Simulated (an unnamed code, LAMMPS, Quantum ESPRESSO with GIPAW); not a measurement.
# What 27Al NMR sees in a model hydrous aluminosilicate glass

The model is a hydrous aluminosilicate glass of 36 atoms, Si5Al6H4O21, relaxed by DFT.

```xyz
36
Lattice="7.6072 -0.5427 0.4517 -0.5427 7.6438 -0.1153 0.4517 -0.1153 7.6008" Properties=species:S:1:pos:R:3 pbc="T T T"
Si    5.1645    0.5023    3.9326
Si    1.5108    7.0485    5.4438
Si    2.8886    3.0472    0.5887
Si    0.6219    6.2121    2.6730
Si    2.8266    2.7040    3.5181
Al    4.0928    5.3852    4.7825
Al    3.6968    5.4747    1.9699
Al    1.0982    2.3318    6.2143
Al    6.7499   -0.2353    1.3475
Al    6.9120    4.3470    5.5140
Al    5.9741    1.5163    6.7685
H     3.4872    1.1372    6.8697
H     0.8120    5.4609    6.9080
H     4.7274    6.0732   -0.0950
H     6.8049    1.7853    2.8535
O     7.3189    6.3858    1.9927
O     2.8547    6.2194    5.6154
O     2.3172    2.4022    1.9902
O     1.6345    2.6936    4.5579
O     6.8993    0.9337    0.0680
O     3.9365    1.5191    3.8359
O     6.2743    0.9734    2.7212
O     4.3825    6.5757    3.3691
O     0.3756    5.9654    6.1841
O     2.1445    0.7802    6.3842
O     2.0875    3.3413    7.2747
O     4.2521    1.6990    7.3550
O     4.0325    4.1104    0.9039
O     5.8191    0.4988    5.3724
O     4.6918    6.5561    0.7808
O     5.3667    5.0128    5.8287
O     7.0825    2.8146    6.3379
O     2.0090    5.8345    1.9589
O     0.9083    7.2685    3.9519
O    -0.1652    4.9718    3.3981
O     3.6378    4.1733    3.5491
```

Atoms are numbered through the whole cell, in this order.

| atom | surroundings | further | mean bond (Å) | bridge angle (°) |
| --- | --- | --- | --- | --- |
| Al6 | Al[4] | next 2 Al, 3 Si (an anion bridges three) (a shared edge) | 1.765 | 138 |
| Al7 | Al[5] | next 2 Al, 4 Si (an anion bridges three) (a shared edge) | 1.867 | 132 |
| Al8 | Al[5] | next 3 Al, 3 Si (an anion bridges three) (a shared edge) | 1.863 | 135 |
| Al9 | Al[4] | next 3 Al, 2 Si (an anion bridges three) | 1.779 | 135 |
| Al10 | Al[4] | next 3 Al, 2 Si (an anion bridges three) | 1.774 | 125 |
| Al11 | Al[4] | next 3 Al, 2 Si (an anion bridges three) (a shared edge) | 1.778 | 138 |

**Question.** What NMR parameters does DFT with PBE give for these sites (GIPAW shieldings, PAW field gradients)?

To turn shieldings into shifts, lines fitted to measured solids are used. 27Al: δ = (560.1 − σ) / 0.902, zero at aqueous Al3+, fitted to 7 measured sites in Al2O3, Al2PO4(OH)3, Al2SiO5, AlOOH, AlPO4 and Na2Al2B2O7, with a scatter of 4.0 ppm (standard error over the points kept). Those crystals were relaxed in atoms and cell by the unnamed code on the PAW set used for this model (soft_1). The σ that goes into the line is σ_iso plus the shape term of a spherical sample, 7.5 ppm here. No line is used for 1H: its fit to 5 measured sites scatters by 1.0 ppm, over our bar. Of the shifts, some of 27Al (fitted from 12.6 to 70.3 ppm) lie beyond the fitted range, where the error can exceed the scatter.

σ_iso holds no macroscopic shape term. C_Q is for 27Al.

| atom | σ_iso (ppm) | span (ppm) | δ_iso (ppm) | C_Q (MHz) | η_Q |
| --- | --- | --- | --- | --- | --- |
| Al6 | 487.7 | 111.8 | 71.8 | 15.14 | 0.67 |
| Al7 | 519.1 | 88.0 | 37.0 | 10.52 | 0.91 |
| Al8 | 521.1 | 74.7 | 34.8 | -3.67 | 0.66 |
| Al9 | 494.8 | 114.0 | 63.9 | -17.46 | 0.76 |
| Al10 | 482.9 | 83.9 | 77.2 | 13.99 | 0.14 |
| Al11 | 490.2 | 23.6 | 69.1 | -7.65 | 0.28 |

Higher coordination shields Al: the mean shift drops by 35 ppm for each further neighbour. A cell this small, quenched at 50 K/ps, samples local units but gives no reliable shares of them. Strain and the lack of motion tend to raise the couplings of tetrahedral and modifier sites above measured ones. The protons were placed by hand on the quenched network, so some sit on bridging oxygens, where a real glass might have hydrolysed the bridge. In tests on four oxide crystals this set-up gave field gradients 4 to 9 % above those of a second PAW code at oxygen, and 6 % below at Al in corundum. The k mesh (2×2×2, shifted) is coarse and was not converged for this cell. The reference line of 27Al has a scatter of 4.0 ppm.

Wall times in the study that this comes from, which may hold more runs than are used here (PBE, Al6Si5H4O21, 36 atoms, k-mesh 2×2×2), on shared hosts:

| program | run | cutoff | hardware | wall time |
| --- | --- | --- | --- | --- |
| unnamed code | SCF and fields at the nuclei | 420 eV | 8 threads of Arm Neoverse V1 | 7.3 s |

Each time is that of one step. Some steps read the files of earlier runs, which need not all be listed here.

[Logs are printed without paths, hosts, clocks, repeated set-up lines and the standing remarks that a program may print on its own settings, such as how far it seeks lower states.]

[Hosts, paths, dates, database ids (printed as entryN), source tags and the programs' standing remarks are cut or masked in the printed files.]

[Where a shifted k mesh is named, it is that of the shielding runs; field gradients and relaxations by the unnamed code can have run on the unshifted mesh.]

[This study's Quantum ESPRESSO runs used a patched development version (8.0dev).]
